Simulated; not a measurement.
# Calculated records

## Simulated STM of Mo(100)-p(2x2)-Sb, bridge site

The cell holds 21 atoms: 20 Mo and 1 Sb. Its edges and angles: a = 6.300 Å, b = 6.300 Å, c = 25.839 Å, α = 90.0°, β = 90.0°, γ = 90.0°. Vacuum lies along c.

```yaml
method: plane-wave DFT, LDA, built-in PAW; Tersoff-Hamann images (and 1 further level or step)
program: unnamed code
settings_of_one_run: cutoff 420 eV, 10×10×1 k-mesh, Fermi-Dirac occupations, smearing width 0.05 eV, surface Mo(100)-p(2x2)-Sb, bridge site, biases (-0.1, -0.5, -1, 0.1, 0.5, 1) V, heights (3.5) Å, PAW set soft 2
cost: 4 runs, 45 min in all on 4 threads of Arm Neoverse V1, shared host (the runs of this entry)
notes: The program’s warnings: xc potential rough in thin density. Windows of 0.1 eV or less hold few states of the mesh, so their images are sensitive to sampling. The in-plane cell was held at the value typed in, not relaxed. Spin-orbit coupling is left out, which matters for the bands of elements this heavy.
work_function: 4.90 eV
filled_states_sample_bias_minus_0p1_v_setpoint_the_mean_density_at_3p5_a: corrugation 1.4 Å, highest over Sb
filled_states_sample_bias_minus_0p5_v_setpoint_the_mean_density_at_3p5_a: corrugation 1.7 Å, highest over Sb
filled_states_sample_bias_minus_1_v_setpoint_the_mean_density_at_3p5_a: corrugation 1.9 Å, highest over Sb
empty_states_sample_bias_plus_0p1_v_setpoint_the_mean_density_at_3p5_a: corrugation 1.6 Å, highest over Sb
empty_states_sample_bias_plus_0p5_v_setpoint_the_mean_density_at_3p5_a: corrugation 1.5 Å, highest over Sb
empty_states_sample_bias_plus_1_v_setpoint_the_mean_density_at_3p5_a: corrugation 1.5 Å, highest over Sb
```

The bright spots lie over Sb in the filled states and over Sb in the empty states, with corrugations from 1.4 to 1.9 Å. Between 3 and 5 Å the density falls as exp(−2κz) with κ from 1.15 to 1.30 Å⁻¹, so the current drops by a factor of 9.9 to 13 per ångström.

[Logs are printed without paths, hosts, clocks, repeated set-up lines and the standing remarks that a program may print on its own settings, such as how far it seeks lower states.]

[Hosts, paths, dates, database ids (printed as entryN), source tags and the programs' standing remarks are cut or masked in the printed files.]
